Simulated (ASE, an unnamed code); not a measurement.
# Twisted Zr2CO2 MXene bilayer, 21.79° (70 atoms): cost and accuracy of settings, part 2 of 2

Aim: see how far forces, energy and gap of twisted Zr2CO2 MXene bilayer, 21.79° (70 atoms) move when the settings change, and what each change costs. A setting counts as converged where the r.m.s. difference of forces stays under 1 % of the r.m.s. force.

unnamed code; Kohn-Sham DFT, PBE+D4, PAW (set soft_2), plane waves.

The cell: 14 C, 28 Zr and 28 O. Only the Γ point is sampled, in a cell whose shortest periodic width is 8 Å.

So far. Step 6 (Functional r2SCAN+D4 (500 eV)): Forces differ from the reference by 115 meV/Å r.m.s., 47 % of their size; the gap by +0.30 eV. It took 34 s and 10 cycles; the reference's time can't be set against it, since the two runs asked for unlike analyses. Step 7 (With scf.eigensolver.kind = "davidson"): Forces differ from the reference by 0.013 meV/Å r.m.s., 0.0051 % of their size, well within a tolerance of 1 %.

### Step 9. What the reference run shows (continued)

Valence density in the ca plane at fractional y = 0.046, with atoms of Zr and O within 0.2 Å of it. It is the smooth field of the valence electrons, not physical close to the nuclei.

Values in e/Å³, 13 rows by 16 columns, each cell a mean:
```
0.4 0.8 0.3 0.2 0.0 0.0 0.2 0.2 0.7 0.6 0.3 0.1 0.0 0.0 0.0 0.0
0.3 0.2 0.7 0.5 0.1 0.2 2.0 0.5 0.2 1.3 2.3 0.2 0.0 0.0 0.0 0.0
0.2 0.3 1.4 0.7 0.1 0.4 4.9 0.9 0.1 2.0 3.3 0.3 0.0 0.0 0.0 0.0
0.3 0.5 0.5 0.2 0.0 0.1 1.0 0.5 0.2 0.6 1.3 0.2 0.0 0.0 0.0 0.0
0.4 0.7 0.3 0.2 0.1 0.0 0.5 2.5 0.5 0.2 0.9 1.4 0.1 0.0 0.0 0.0
0.3 0.3 0.5 0.4 0.1 0.0 0.6 3.2 0.7 0.1 1.2 1.9 0.1 0.0 0.0 0.0
0.2 0.2 2.5 1.3 0.0 0.0 0.3 0.7 0.3 0.3 0.4 0.3 0.0 0.0 0.0 0.0
0.2 0.3 2.6 1.3 0.0 0.0 0.2 0.2 0.6 0.5 0.2 0.1 0.0 0.0 0.0 0.0
0.9 0.2 0.4 0.9 0.2 0.0 0.1 0.4 0.5 0.4 0.2 0.2 0.0 0.0 0.0 0.0
2.8 0.2 0.3 4.4 1.1 0.0 0.3 1.3 0.4 0.2 0.5 0.6 0.0 0.0 0.0 0.0
2.1 0.2 0.3 2.4 0.6 0.0 0.3 0.9 0.3 0.2 0.5 0.4 0.0 0.0 0.0 0.0
0.5 0.7 0.3 0.2 0.1 0.0 0.1 0.2 0.6 0.5 0.2 0.1 0.0 0.0 0.0 0.0
0.5 1.4 0.4 0.1 0.0 0.0 0.1 0.2 1.2 0.9 0.1 0.0 0.0 0.0 0.0 0.0
```
Columns run along c (16.0 Å, from fractional 0.32 to 0.89 of the cell), rows up along a (8.8 Å). Atoms in or near the plane, at fractional coordinates: O at (0.45, 0.24), Zr at (0.68, 0.81), O at (0.55, 0.81).

Mean Löwdin charges: C -0.90, O -0.63, Zr +1.16 e (they miss 0.40 % of the electrons, so they add up to more than the cell's charge). The largest share in the top eV of filled states is C p (58 % of the projected weight), and in the lowest eV of empty states Zr d (79 % of the projected weight). The potential stands 5.53 eV above the highest filled level over the upper face and 5.60 eV under the lower one, a reading of the ionisation potential at this level on the run's k-points, but a rough one: there is no dipole correction, and the values are taken inside the vacuum, not at the faces.

### Step 10. Structure statistics

Bonds and neighbours are counted at the geometry of the runs.

Normalised to the volume that the atoms fill. g(r), total and by pair (bins of 0.2 Å):

```tsv
r (Å)	total	O-O	O-Zr	O-C	Zr-Zr	Zr-C	C-C
2.00	0.07	0.00	0.22	0.00	0.00	0.00	0.00
2.20	2.77	0.00	8.65	0.00	0.00	0.00	0.00
2.40	2.31	0.00	0.00	0.00	0.00	14.50	0.00
2.60	0.00	0.00	0.00	0.00	0.00	0.00	0.00
2.80	0.02	0.12	0.00	0.00	0.00	0.00	0.00
3.00	1.44	0.00	0.00	8.98	0.00	0.00	0.00
3.20	0.76	2.25	0.00	0.00	1.77	0.00	2.85
3.40	2.82	5.60	0.00	0.00	9.10	0.00	11.70
3.60	0.38	0.43	0.96	0.00	0.00	0.00	0.00
3.80	0.10	0.39	0.13	0.00	0.00	0.00	0.00
4.00	1.64	0.00	2.71	0.00	0.00	4.79	0.00
4.20	0.11	0.00	0.32	0.00	0.00	0.06	0.00
4.40	0.78	0.59	0.13	4.02	0.00	0.00	0.00
4.60	0.21	0.00	0.27	0.00	0.79	0.00	0.00
4.80	0.26	0.25	0.14	0.00	1.06	0.00	0.00
5.00	1.41	1.62	3.50	0.00	0.23	0.00	0.00
5.20	2.04	0.21	3.13	0.21	0.21	5.85	0.00
5.40	0.19	0.40	0.19	0.20	0.20	0.00	0.00
5.60	0.96	0.03	0.18	5.55	0.03	0.00	0.12
5.80	1.54	2.58	0.17	0.34	5.17	0.00	4.75
6.00	0.29	1.12	0.08	0.37	0.16	0.00	0.00
6.20	0.12	0.30	0.08	0.10	0.00	0.22	0.00
6.40	0.30	0.28	0.34	0.42	0.14	0.35	0.00
6.60	0.88	1.83	0.08	0.26	2.09	0.26	3.65
6.80	0.99	1.80	1.93	0.25	0.00	0.29	0.00
7.00	1.25	0.04	2.06	0.23	0.12	3.33	0.00
7.20	0.71	0.33	0.11	3.32	0.22	0.33	0.00
7.40	0.47	0.00	0.41	0.25	1.66	0.21	0.00
```

Bonds by pair of elements; cutoffs follow the first minimum of g(r), held within bounds set by covalent radii, and pairs that aren't listed don't count as bonded:

```tsv
pair A-B	cutoff (Å)	bonds	mean length (Å)	spread (Å)	shortest (Å)	B about A	A about B
O-Zr	2.82	84	2.12	0.015	2.09	3	3
Zr-C	2.81	84	2.35	0.014	2.32	3	6
```

How many atoms have how many bonded neighbours:

```tsv
element	mean	3	6
C	6	0	14
O	3	28	0
Zr	6	0	28
```

Bond angles (no mean is given where the spread exceeds 20°):

```tsv
angle	count	mean (°)	spread (°)
C-Zr-O	252	-	-
Zr-C-Zr	210	-	-
Zr-O-Zr	84	102	0.6
C-Zr-C	84	89.5	0.5
O-Zr-O	84	102	0.6
```

First main peaks of g(r), for some of the pairs, lie near 3.30 Å (O-O), 2.13 Å (O-Zr), 2.99 Å (O-C), 3.32 Å (Zr-Zr), 2.35 Å (Zr-C) and 3.32 Å (C-C). By these cutoffs all C atoms have 6, all O atoms have 3 and all Zr atoms have 6 bonded neighbours.

Local excerpt of 8 atoms (numbers count through the whole input) about Zr63, which bears the longest force; x, y, z are measured from there.

```tsv
atom	x	y	z	distance (Å)	bonds	Löwdin charge (e)	Fx	Fy	Fz (eV/Å)
Zr63	0.00	0.00	0.00	0.00	6	1.16	-0.22	-0.31	-0.87
O65	-0.66	1.80	-0.95	2.13	3	-0.63	0.27	0.05	0.14
O70	1.87	-0.37	-0.96	2.14	3	-0.64	-0.01	0.01	0.23
O60	-1.26	-1.46	-0.95	2.15	3	-0.64	-0.12	0.13	0.38
C36	1.25	1.43	1.35	2.32	6	-0.90	0.00	0.19	0.03
C66	0.61	-1.82	1.35	2.35	6	-0.90	0.12	0.14	0.07
C61	-1.89	0.35	1.36	2.35	6	-0.90	0.08	0.04	0.00
Zr43	0.61	3.22	-0.01	3.28	6	1.16	0.07	0.31	-0.76
```

The column of bonds counts only the pairs O-Zr within 2.82 Å, Zr-C within 2.81 Å; other neighbours, such as metal atoms beside each other in a compound, aren't counted, and periodic images can show an atom twice.

### Step 11. Summary of results

```
free energy per atom                             : -1952.0945 eV/atom
r.m.s. force component                           : 0.246 eV/Å
gap (highest filled to lowest empty level) : 1.52 eV
potential in mid-vacuum, over the Fermi level    : 5.561 eV
wall time of the 6 DFT runs                      : 2.1 min
```

What this shows: Tightening the reference moves its forces by 1.1 % with cutting off the images along the normal and 3.0e-4 % with the preset high at the same cutoff, so it isn't converged in the treatment of images. No finished run tests a higher cutoff or a denser k-mesh on its own, so convergence there is open. Of the other numerical variants, scf.eigensolver.kind = "davidson" (0.0051 %) stays within 1 % of the reference. Accuracy high had no effect here: forces stay within 0.002 meV/Å and the energy within 0.002 meV/atom. Among the changes of functional, dispersion, potentials or spin set against this reference, functional r2SCAN+D4 (500 eV) moves the forces most, by 115 meV/Å r.m.s. (47 %).

In the run with isolated slab (cell lengthened by the program): the potential stands 5.47 eV above the highest filled level over the upper face and 5.63 eV under the lower one, a reading of the ionisation potential at this level on the run's k-points; the difference is the slab's dipole. In the reference run: filled and empty levels are parted by 1.52 eV at Γ alone; the mesh holds the band edges only if they fold onto it, so the gap at this level can be narrower or closed, while semilocal functionals tend to narrow gaps against experiment. The potential stands 5.53 eV above the highest filled level over the upper face and 5.60 eV under the lower one, a reading of the ionisation potential at this level on the run's k-points, but a rough one: there is no dipole correction, and the values are taken inside the vacuum, not at the faces. By these cutoffs all C atoms have 6, all O atoms have 3 and all Zr atoms have 6 bonded neighbours.

Caveats: The geometry was built by rule, was displaced at random and isn't relaxed at this level: its force components are 0.25 eV/Å r.m.s.

Wall times in the study that this comes from, which may hold more runs than are used here (Zr2CO2, 70 atoms), on shared hosts:

| program | run | level | k-mesh | cutoff | hardware | runs | wall time |
| --- | --- | --- | --- | --- | --- | --- | --- |
| ASE | building the cell | – | – | – | 1 thread of Intel Xeon at 2.80GHz (Skylake/Cascade Lake) | 1 | 0.97 s |
| unnamed code | SCF and DOS | PBE+D4 | 1×1×1 | 420 eV | 4 threads of Intel Xeon Platinum 8559C (Emerald Rapids) | 4 | 13 to 29 s each |
| unnamed code | SCF and DOS | PBE+D3(BJ) | 1×1×1 | 420 eV | 4 threads of Intel Xeon Platinum 8559C (Emerald Rapids) | 1 | 13 s |
| unnamed code | SCF and DOS | r2SCAN+D4 | 1×1×1 | 500 eV | 4 threads of Intel Xeon Platinum 8559C (Emerald Rapids) | 1 | 34 s |

[Logs are printed without paths, hosts, clocks, repeated set-up lines and the standing remarks that a program may print on its own settings, such as how far it seeks lower states.]

[Hosts, paths, dates, database ids (printed as entryN), source tags and the programs' standing remarks are cut or masked in the printed files.]
